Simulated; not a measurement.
# Os(0001) + 2 layers Pt(111) / 5.0 Å vacuum / Os(0001) under bias

Aim: the current through Os(0001) + 2 layers Pt(111) / 5.0 Å vacuum / Os(0001) against voltage, with the density solved under bias.

Main program and level: unnamed code; plane-wave DFT, PBE, PAW files; density and current solved under bias between two reservoirs (Landauer), atoms on ideal sites; PAW set soft_1.

## Step 1: Set-up

The cell holds 26 atoms: 24 Os and 2 Pt. Its edges and angles: a = 2.734 Å, b = 2.734 Å, c = 71.091 Å, α = 90.0°, β = 90.0°, γ = 120.0°. It derives from Os and Pt. Regions: left lead, 14 atoms (12 Os and 2 Pt); right lead, 12 atoms (12 Os). Vacuum lies along c.

## Step 2: The bias sweep

The density is solved on a 8×8 mesh with one point along the slab's normal, since vacuum closes the cell; the transmission takes a finer 18×18 mesh, because tunnelling weighs small parts of the zone. The current is taken at 300 K, and the energy step of 0.036 eV resolves that Fermi function; the density is filled with the wider smearing of 0.1 eV, which the coarser mesh needs. The outer part of each lead acts as a reservoir. Both signs of the bias are run because the two electrodes differ.

File input.yaml:

```yaml
crystal:
  lattice:
    - [2.7341, 0.0, 0.0]
    - [-1.36705, 2.3678000565, 0.0]
    - [0.0, 0.0, 71.090667416]
  atoms:
    - { symbol: Os, position: [0.3333333333, 0.6666666667, 0.0984658079] }
    - { symbol: Os, position: [0.6666666667, 0.3333333333, 0.1288474329] }
    - { symbol: Os, position: [0.3333333333, 0.6666666667, 0.1592290579] }
    - { symbol: Os, position: [0.6666666667, 0.3333333333, 0.1896106829] }
    - { symbol: Os, position: [0.3333333333, 0.6666666667, 0.219992308] }
    - { symbol: Os, position: [0.6666666667, 0.3333333333, 0.250373933] }
    - { symbol: Os, position: [0.3333333333, 0.6666666667, 0.280755558] }
    - { symbol: Os, position: [0.6666666667, 0.3333333333, 0.311137183] }
    - { symbol: Os, position: [0.3333333333, 0.6666666667, 0.3415188081] }
    - { symbol: Os, position: [0.6666666667, 0.3333333333, 0.3719004331] }
    - { symbol: Os, position: [0.3333333333, 0.6666666667, 0.4022820581] }
    - { symbol: Os, position: [0.6666666667, 0.3333333333, 0.4326636831] }
    - { symbol: Pt, position: [0.0, 0.0, 0.4642375294] }
    - { symbol: Pt, position: [0.3333333333, 0.6666666667, 0.497003597] }
    - { symbol: Os, position: [0.6666666667, 0.3333333333, 0.5673363169] }
    - { symbol: Os, position: [0.3333333333, 0.6666666667, 0.5977179419] }
    - { symbol: Os, position: [0.6666666667, 0.3333333333, 0.6280995669] }
    - { symbol: Os, position: [0.3333333333, 0.6666666667, 0.6584811919] }
    - { symbol: Os, position: [0.6666666667, 0.3333333333, 0.688862817] }
    - { symbol: Os, position: [0.3333333333, 0.6666666667, 0.719244442] }
    - { symbol: Os, position: [0.6666666667, 0.3333333333, 0.749626067] }
    - { symbol: Os, position: [0.3333333333, 0.6666666667, 0.780007692] }
    - { symbol: Os, position: [0.6666666667, 0.3333333333, 0.8103893171] }
    - { symbol: Os, position: [0.3333333333, 0.6666666667, 0.8407709421] }
    - { symbol: Os, position: [0.6666666667, 0.3333333333, 0.8711525671] }
    - { symbol: Os, position: [0.3333333333, 0.6666666667, 0.9015341921] }
kpoints:
  mp_grid: { grid: [8, 8, 1] }
hamiltonian:
  xc: pbe
  pseudopotentials: { kind: paw, paw: { folder: soft_1 } }
scf:
  occupations: { method: fermi_dirac, width: 0.1 }
  max_iter: 80
output:
  current_voltage:
    leads: [[5, 7], [19, 21]]
    bias: [0.5, -0.5, 1.0, -1.0]
    kmesh: [18, 18]
    de: 0.036
    electrode_ends: [13, 14]
  write_potential: true
  write_density: true
  volumetric_format: npy
  elf: true
```

Started as:

```sh
$ dft run input.yaml --threads 4 --pin off --max-ram 15360MiB --backend cpu --events-out ev --progress --plain --runs-dir out
```

Numbers of over 12 decimals in the logs are rounded to 6 here.

The log of the run:

```text
Engine: dft, x86_64-unknown-linux-gnu
Pseudopotentials: kind: paw
Pseudopotential: Os, paw, valence charge 16, recommended cutoff 420 eV (normal), soft_1/Os.paw
Pseudopotential: Pt, paw, valence charge 18, recommended cutoff 420 eV (normal), soft_1/Pt.paw
Functional definition: PBE
  parameter kappa = 0.804
  parameter beta = 0.066725
  exchange = pbe_x(kappa = kappa, mu = beta*pi^2/3)
  correlation = pbe_c(beta = beta)
Crystal: 26 atoms, lattice volume = 460.227 Å³
Basis set: ecut = 420 eV, 9027 PW (Γ)
Bands: 252, of which v1, the nominal top of the filled ones, is band 210 counted from 1 (209 counted from 0)
Symmetry: 6 space group operations
Space group: P3m1 (ITA 156), of the structure as read, at distance tolerance 7.7e-5 Å
k-points: 10 of 64 (time reversal used)
Non-local potential: Os, projectors of the file, l = 0: 3, l = 1: 2, l = 2: 2, l = 3: 1
Non-local potential: Pt, projectors of the file, l = 0: 3, l = 1: 2, l = 2: 2, l = 3: 1
PAW form: soft (Blöchl's): semilocal exchange-correlation on the pseudo side does not see the compensation charge
PAW one-centre angular grid: Os, 590 points (default); XC on 64 Gauss nodes
PAW one-centre angular grid: Pt, 590 points (default); XC on 64 Gauss nodes
Initial wavefunctions: pseudopotential atomic-orbital guess
Functional: x = pbe(κ = 0.804, μ = 0.219515), c = pbe(β = 0.066725)
SCF iter   1: F=—  HF=-298318.357010 eV  |F-HF|=—  |Δ(HF+E_count)|=         —  Δρ=9.58e-2  dr2=1.97e3  ethr=3.10e-3  ⟨swp⟩=7.0  Hψ=9753  notcnv=0  defer=14
preconditioner: auto → LDOS  [metal: Δε(μ)=0.033 eV  Ē_g=6.203 eV  σ=0.100 eV  W_gap=0.08  n_scr=114 (ndim 8)  ℏωp=25.2 eV  f_vac=0.177  D(μ)=16.10/eV (n_scr^D=56)  β→1.0]
SCF iter   2: F=—  HF=-298312.373396 eV  |F-HF|=—  |Δ(HF+E_count)|=    5.98e0  Δρ=5.45e-2  dr2=2.64e1  ethr=3.10e-3  ⟨swp⟩=3.1  Hψ=6558  notcnv=0  defer=43
SCF iter   3: F=—  HF=-298308.438614 eV  |F-HF|=—  |Δ(HF+E_count)|=    3.93e0  Δρ=1.73e-2  dr2=4.73e0  ethr=3.10e-3  ⟨swp⟩=2.9  Hψ=6259  notcnv=0  defer=43
SCF iter   4: F=—  HF=-298307.734761 eV  |F-HF|=—  |Δ(HF+E_count)|=   7.04e-1  Δρ=3.97e-3  dr2=3.26e-1  ethr=1.13e-3  ⟨swp⟩=3.0  Hψ=5448  notcnv=0  defer=47
SCF iter   5: F=—  HF=-298307.707112 eV  |F-HF|=—  |Δ(HF+E_count)|=   2.76e-2  Δρ=1.63e-3  dr2=7.28e-2  ethr=7.77e-5  ⟨swp⟩=2.8  Hψ=4948  notcnv=0  defer=37
SCF iter   6: F=—  HF=-298307.706870 eV  |F-HF|=—  |Δ(HF+E_count)|=   2.43e-4  Δρ=5.50e-4  dr2=1.11e-2  ethr=1.73e-5  ⟨swp⟩=2.1  Hψ=3461  notcnv=0  defer=37
SCF iter   7: F=—  HF=-298307.706759 eV  |F-HF|=—  |Δ(HF+E_count)|=   1.11e-4  Δρ=2.16e-4  dr2=1.90e-3  ethr=2.64e-6  ⟨swp⟩=2.1  Hψ=3612  notcnv=0  defer=37
SCF iter   8: F=—  HF=-298307.706701 eV  |F-HF|=—  |Δ(HF+E_count)|=   5.76e-5  Δρ=8.28e-5  dr2=1.25e-4  ethr=4.51e-7  ⟨swp⟩=2.3  Hψ=3474  notcnv=0  defer=37
SCF iter   9: F=—  HF=-298307.706695 eV  |F-HF|=—  |Δ(HF+E_count)|=   5.65e-6  Δρ=3.36e-5  dr2=3.38e-5  ethr=2.96e-8  ⟨swp⟩=2.4  Hψ=3986  notcnv=0  defer=37
SCF iter  10: F=—  HF=-298307.707234 eV  |F-HF|=—  |Δ(HF+E_count)|=   5.39e-4  Δρ=1.30e-5  dr2=7.29e-6  ethr=8.05e-9  ⟨swp⟩=2.1  Hψ=3597  notcnv=0  defer=37
SCF iter  11: F=—  HF=-298307.707234 eV  |F-HF|=—  |Δ(HF+E_count)|=   3.04e-7  Δρ=5.40e-6  dr2=9.72e-7  ethr=1.74e-9  ⟨swp⟩=2.3  Hψ=3599  notcnv=0  defer=37
SCF iter  12: F=—  HF=-298307.707234 eV  |F-HF|=—  |Δ(HF+E_count)|=  4.66e-10  Δρ=2.91e-6  dr2=1.46e-7  ethr=2.31e-10  ⟨swp⟩=2.3  Hψ=3688  notcnv=0  defer=37
SCF iter  13: F=-298307.707234 eV  HF=-298307.707234 eV  |F-HF|=7.39e-9  |Δ(HF+E_count)|=   5.70e-9  Δρ=8.05e-7  dr2=1.08e-8  ethr=2.38e-11  ⟨swp⟩=8.5  Hψ=6780  notcnv=0
SCF 1 converged in 13 iterations: F = -298307.707234 eV  dr2 = 1.08e-8
[...]
bias +0 V, iteration  1: dr2 2.15e-1 eV, mean Fermi level 19.3932 eV
bias +0 V, iteration  2: dr2 1.02e-2 eV, mean Fermi level 19.3950 eV
bias +0 V, iteration  3: dr2 1.04e-3 eV, mean Fermi level 19.3955 eV
bias +0 V, iteration  4: dr2 7.91e-5 eV, mean Fermi level 19.3959 eV
bias +0 V, iteration  5: dr2 5.63e-6 eV, mean Fermi level 19.3961 eV
bias +0 V, iteration  6: dr2 7.93e-7 eV, mean Fermi level 19.3961 eV
bias +0 V, iteration  7: dr2 1.44e-7 eV, mean Fermi level 19.3962 eV
bias +0 V, iteration  8: dr2 7.44e-9 eV, mean Fermi level 19.3962 eV
bias +0.5 V, iteration  1: dr2 4.28e2 eV, mean Fermi level 19.3848 eV
bias +0.5 V, iteration  2: dr2 6.90e1 eV, mean Fermi level 19.3797 eV
bias +0.5 V, iteration  3: dr2 1.80e0 eV, mean Fermi level 19.3818 eV
bias +0.5 V, iteration  4: dr2 7.59e-2 eV, mean Fermi level 19.3819 eV
bias +0.5 V, iteration  5: dr2 5.70e-3 eV, mean Fermi level 19.3817 eV
bias +0.5 V, iteration  6: dr2 6.90e-4 eV, mean Fermi level 19.3820 eV
[...]
bias -1 V, iteration  4: dr2 1.24e-4 eV, mean Fermi level 19.4269 eV
bias -1 V, iteration  5: dr2 1.95e-4 eV, mean Fermi level 19.4268 eV
bias -1 V, iteration  6: dr2 3.29e-6 eV, mean Fermi level 19.4268 eV
bias -1 V, iteration  7: dr2 7.41e-7 eV, mean Fermi level 19.4268 eV
bias -1 V, iteration  8: dr2 3.72e-8 eV, mean Fermi level 19.4268 eV
transmission: 197 of 1961 steps passed
transmission: 393 of 1961 steps passed
[...]
transmission: 1961 of 1961 steps passed
WARN: The output density's exchange-correlation potential varies sharply where the density is thin. Do not read a vacuum level from v_tot or v_xc, or from such a field of the output density. On a cell that repeats whose density bears no net charge and no dipole along the vacuum's axis use v_es (v_loc + v_h of the components); under efield.dipole_correction with no amplitude use v_es + v_field, which holds any externa [...]
SCF converged after 13 iterations
Free energy (F): -298307.707234 eV
Harris-Foulkes:  -298307.707234 eV  (|F-HF|=7.39e-9)
Internal energy: -298307.108877 eV  (E = F + TS)
E sigma→0 (E₀):  -298307.408055 eV
Entropy (-TS):   -0.598358 eV (-23.014 meV/atom)
Fermi energy:    19.386880 eV
--- Per-component energies (eV) ---
  E_band       = -4456.901599
  E_kinetic    = 12996.704764
  E_local      = -707910.153857  (includes V_loc(G=0)·N_el)
  E_nonlocal   = 5116.240042
  E_hartree    = 349208.919037
  E_xc         = -6075.292814
  E_vxc        = -6449.362089  (∫ρ·V_xc dr)
  E_paw        = -236099.477377  (= ΣΔE_a)
  E_vpaw       = -6628.148836  (= ΣTr[D̂ρ^β])
  E_aug_tail   = 0.012825  (compensation charges beyond the density's cutoff)
  E_ewald      = 284455.938504
  E_smearing   = -0.598358  (= −TS)
  E_closure    = -0.000000  (closes the sum)
  Σ components = -298307.707234   (vs F -298307.707234, Δ=0.00e0)
--- Band table (eV; the first three rows and the last of 10) ---
  k-point 0: bands = [... 206 lower, 18.0068, 18.0190, 18.0190, 18.2686, 18.3065, 18.3065, 18.3254, 18.3254, ... 38 higher]
  k-point 1: bands = [... 206 lower, 17.7288, 17.7688, 17.8719, 17.9456, 17.9802, 18.0224, 18.0262, 18.1248, ... 38 higher]
  k-point 2: bands = [... 206 lower, 18.5849, 18.5980, 18.6656, 18.6848, 18.7036, 18.7359, 18.7885, 18.9496, ... 38 higher]
  k-point 9: bands = [... 206 lower, 20.3573, 20.3654, 20.3782, 20.6530, 20.7480, 20.7499, 20.7966, 20.7971, ... 38 higher]
--- Current–voltage curve ---
  leads      : [5, 7] from 7.00 to 30.76 and [19, 21] from 40.33 to 64.09 Å, reservoirs outside 22.12 and 48.97
  electrodes : end at 35.33 and 40.33 Å
  density    : 279 bands, filled at a thermal energy of 1.000e-1 eV; current at 300 K
  bias (V)   current (A)   every other point   every other energy   edges, levels   drop (V)   electrons moved   misfit (meV)   iterations
        +0      0.0000e0            0.0000e0             0.0000e0        0.0000e0     +0.000            0.00e0           60.2   8
      +0.5     6.8589e-7           5.6541e-7            6.8686e-7       2.4420e-8     +0.486           7.15e-3           58.6   11
      -0.5    -1.1168e-6          -8.5109e-7           -1.1179e-6      1.2653e-10     -0.482          -6.69e-3           61.4   7
        +1     1.8604e-6           1.5664e-6            1.8665e-6       8.9820e-9     +0.974           1.45e-2           57.5   12
        -1    -3.0003e-6          -2.6499e-6           -2.9850e-6       3.8280e-9     -0.968          -1.37e-2           64.0   8
  At 0 V the conductance is 1.7452e-6 S, 2.6958e13 S/m².
```

Elapsed: 11 min, on 4 threads of Intel Xeon Platinum 8488C (Sapphire Rapids), shared host; peak memory 3.6 GiB; 35 min of CPU time.

Numbers from this step:

| Quantity | Value |
| --- | --- |
| free energy | -298307.7072 eV |
| energy at zero smearing | -298307.4081 eV |
| Fermi energy | 19.39 eV |
| conductance at 0 V | 2.70e13 S/m² |
| conductance at 0 V per cell | 0.02252 G₀ |
| current at 0.5 V | 6.86e-7 A |
| voltage drop at 0.5 V | 0.4857 V |
| current at -0.5 V | -1.12e-6 A |
| voltage drop at -0.5 V | -0.4820 V |
| current at 1 V | 1.86e-6 A |
| voltage drop at 1 V | 0.9742 V |
| current at -1 V | -3.00e-6 A |
| voltage drop at -1 V | -0.9684 V |
| cell area | 6.474 Å² |
| I/V at the lowest positive bias, per cell | 0.01770 G₀ |

Cell area 6.474 Å². Current through one cell, I against bias:

```
bias (V)  current through one cell, I (μA)
  -1.000                             -3.00
  -0.500                             -1.12
   0.000                                 0
   0.500                             0.686
   1.000                              1.86
```

Curves for up to five of the biases; the window between the two Fermi levels is ±V/2. Table of transmission per spin, zone mean by energy, zero at the mean Fermi level; read off at these points:

```
energy (eV)     0 V   0.5 V  -0.5 V     1 V    -1 V
     -0.792       -       -       -  0.0546  0.0246
     -0.720       -       -       -  0.0424  0.0343
     -0.648       -       -       -  0.0525  0.0214
     -0.540       -  0.0266  0.0266  0.0359  0.0278
     -0.468       -  0.0233  0.0415  0.0289  0.0421
     -0.396       -  0.0368  0.0320  0.0455  0.0304
     -0.324       -  0.0370  0.0257  0.0233  0.0336
     -0.252  0.0579  0.0274  0.0367  0.0301  0.0559
     -0.180  0.0397  0.0196  0.0398  0.0227  0.0529
     -0.144  0.0376  0.0171  0.0384  0.0309  0.0524
     -0.072  0.0307  0.0146  0.0257  0.0248  0.0397
      0.000  0.0210  0.0173  0.0243  0.0180  0.0365
      0.072  0.0242  0.0208  0.0370  0.0174  0.0338
      0.144  0.0183  0.0123  0.0198  0.0246  0.0294
      0.252  0.0174  0.0135  0.0229  0.0146  0.0335
      0.324       -  0.0153  0.0242  0.0146  0.0357
      0.396       -  0.0260  0.0277  0.0102  0.0340
      0.468       -  0.0162  0.0321  0.0128  0.0428
      0.540       -  0.0181  0.0386  0.0118  0.0463
      0.648       -       -       -  0.0141  0.0433
      0.720       -       -       -  0.0203  0.0500
      0.792       -       -       -  0.0225  0.0514
```

The open channels of the leads at 0 V, zone mean by energy, zero at the Fermi level:

```
energy (eV)  channels left  channels right
     -0.288           1.23            1.23
     -0.252           1.23            1.23
     -0.216           1.23            1.23
     -0.180           1.23            1.23
     -0.144           1.23            1.23
     -0.108           1.21            1.21
     -0.072           1.21            1.28
     -0.036           1.28            1.28
      0.000           1.19            1.19
      0.036           1.23            1.23
      0.072           1.23            1.23
      0.108           1.26            1.26
      0.144           1.21            1.21
      0.180           1.21            1.21
      0.216           1.21            1.21
      0.252           1.21            1.21
      0.288           1.21            1.21
```

The Hartree potential energy less that at 0 V, planar mean by z:

```
z (Å)  0.5 V (eV)  -0.5 V (eV)  1 V (eV)  -1 V (eV)
  0.0     -0.0160       0.0132   -0.0319     0.0269
  2.5       0.104       -0.107     0.209     -0.214
  5.0       0.217       -0.217     0.435     -0.435
  7.5       0.236       -0.234     0.472     -0.469
 10.0       0.236       -0.235     0.472     -0.470
 12.5       0.235       -0.234     0.470     -0.467
 15.0       0.233       -0.232     0.467     -0.463
 17.5       0.232       -0.230     0.465     -0.459
 20.0       0.229       -0.227     0.459     -0.453
 22.5       0.228       -0.228     0.459     -0.455
 25.0       0.227       -0.227     0.456     -0.454
 27.5       0.227       -0.224     0.453     -0.453
 30.0       0.229       -0.225     0.453     -0.455
 32.5       0.231       -0.227     0.456     -0.462
 35.0       0.228       -0.217     0.451     -0.455
 37.5      0.0254      -0.0266    0.0622    -0.0412
 40.0      -0.256        0.250    -0.512      0.506
 42.5      -0.256        0.249    -0.511      0.502
 45.0      -0.258        0.250    -0.514      0.508
 47.5      -0.258        0.253    -0.516      0.513
 50.0      -0.257        0.256    -0.515      0.515
 52.5      -0.259        0.260    -0.518      0.519
 55.0      -0.262        0.263    -0.523      0.525
 57.5      -0.264        0.265    -0.527      0.529
 60.0      -0.264        0.266    -0.529      0.531
 62.5      -0.266        0.266    -0.531      0.532
 65.0      -0.266        0.267    -0.532      0.534
 67.5      -0.187        0.186    -0.376      0.373
 70.0     -0.0684       0.0660    -0.137      0.132
```

ELF in the ca plane at fractional y = 0.667, with atoms of Os and Pt within 0.2 Å of it. It is the smooth field of the valence electrons, not physical close to the nuclei.

Values, 5 rows by 16 columns, each cell a mean:
```
0.34 0.31 0.37 0.30 0.34 0.34 0.34 0.35 0.33 0.42 0.23 0.27 0.25 0.07 0.06 0.22
0.37 0.32 0.33 0.32 0.35 0.34 0.33 0.32 0.29 0.34 0.24 0.36 0.30 0.09 0.06 0.25
0.56 0.39 0.32 0.33 0.50 0.47 0.33 0.30 0.20 0.25 0.30 0.56 0.42 0.12 0.07 0.34
0.55 0.40 0.33 0.33 0.50 0.48 0.34 0.31 0.19 0.25 0.31 0.57 0.44 0.12 0.07 0.37
0.45 0.34 0.31 0.32 0.40 0.38 0.32 0.29 0.27 0.31 0.26 0.44 0.34 0.10 0.06 0.28
```
Columns run along c (16.0 Å, from fractional 0.34 to 0.56 of the cell), rows up along a (2.7 Å). Atoms in or near the plane, at fractional coordinates: Os at (0.34, 0.33), Os at (0.40, 0.33), Pt at (0.50, 0.33).

Electrostatic potential energy in the ca plane at fractional y = 0.667, with atoms of Os and Pt within 0.2 Å of it. With pseudopotentials it is smooth inside the atoms' cores, unlike the true potential.

Values in eV, 5 rows by 16 columns, each cell a mean:
```
 15  17  -7   7  16  17   4  -4  11  -8  18  17  21  25  24  19
 -3  13   3  11   3   6   9   5  15   3  18   0  15  24  25  21
-46  -5  17  16 -33 -26  17  18  21  18  13 -42  -6  24  25  23
-51  -9  18  16 -39 -31  18  19  21  19  11 -48 -11  24  25  23
-18   8   9  14  -9  -4  13  11  17   9  17 -15   9  24  25  22
```
Columns run along c (16.0 Å, from fractional 0.34 to 0.56 of the cell; values clipped at the 3rd and 97th percentile), rows up along a (2.7 Å). Atoms in or near the plane, at fractional coordinates: Os at (0.34, 0.33), Os at (0.40, 0.33), Pt at (0.50, 0.33).

Valence density in the ca plane at fractional y = 0.667, with atoms of Os and Pt within 0.2 Å of it. It is the smooth field of the valence electrons, not physical close to the nuclei.

Ten even steps from '0' (0 e/Å³) to '9' (10 e/Å³), each cell a mean:
```
00000011100000000011100011100000000000000000
00000011100000000011100011100000000000000000
01100001000011100001000001000001100000000000
34310000000134310000000000000025530000000000
57630000000267620000000000000149961000000000
57630000000267620000000000000149961000000000
35410000000135410000000000000025630000000000
11100000000011100000000001000001100000000000
```
Columns run along c (16.0 Å, from fractional 0.34 to 0.56 of the cell), rows up along a (2.7 Å). Atoms in or near the plane, at fractional coordinates: Os at (0.34, 0.33), Os at (0.40, 0.33), Pt at (0.50, 0.33).

The biased cycles converged, and the potential of a lead differs from one period to the next by at most 64 meV, more than the few hundredths of an eV wanted.

By hand: at 1 V the transmission averages 0.0241 per spin between −V/2 and V/2, so I ≈ G0 T V = 7.748×10⁻⁵ S × 0.0241 × 1 V = 1.9e-6 A, against 1.9e-6 A from the program's sum.

## Step 3: Slope of the curve

This step: plane-wave DFT, PBE, PAW files; density and current solved under bias between two reservoirs (Landauer), differences of the sweep; PAW set soft_1.

Table of dI/dV by differences by bias:

```
bias (V)  dI/dV by differences (G0 a cell)
  -0.750                            0.0486
  -0.250                            0.0288
   0.250                            0.0177
   0.750                            0.0303
```

Rectification, by row:

```
|V| (V)  I(+V) / |I(-V)|
    0.5           0.6141
      1           0.6201
```

## Step 4: What came out

```json
{
 "conductance at 0 V": "2.7e13 S/m²",
 "current density at -1 V": "-4.63e13 A/m²",
 "current density at -0.5 V": "-1.73e13 A/m²",
 "current density at 0.5 V": "1.06e13 A/m²",
 "current density at 1 V": "2.87e13 A/m²",
 "voltage drop at 1 V": "0.974 V"
}
```

**Reading.** The junction passes 2.9e13 A/m² at 1 V and has a conductance of 2.7e13 S/m² at 0 V. With 0.023 G0 per surface cell the junction is in the tunnelling regime. 97.4 % of the bias falls between the cuts in the two leads at 1 V, the rest at the reservoirs. From 0.5 to 1 V in size, I/V changes by a factor of 1.4 on the positive branch (superlinear) and 1.3 on the negative one (superlinear). The conductance at 0 V is 1.3 times I/V at 0.5 V: the 0 V transmission averaged over ±0.25 eV is 0.026; the step from there to 0.018 is the change of the transmission under bias. At ±1 V the current is 1.6 times larger when the upper lead has the higher Fermi level, and the half mesh gives the same sense (1.7). The leads' potential fails to repeat by up to 64 meV, more than the few hundredths of an eV wanted. On every other k-point the current differs by up to 24 % (at -0.5 V), so the mesh isn't converged. Spin-orbit coupling is left out, which matters for Os and Pt. Pt(111) is compressed by 1.4 % in plane to fit Os(0001), at its own atomic volume.

[Logs are printed without paths, hosts, clocks, repeated set-up lines and the standing remarks that a program may print on its own settings, such as how far it seeks lower states.]

[Hosts, paths, dates, database ids (printed as entryN), source tags and the programs' standing remarks are cut or masked in the printed files.]
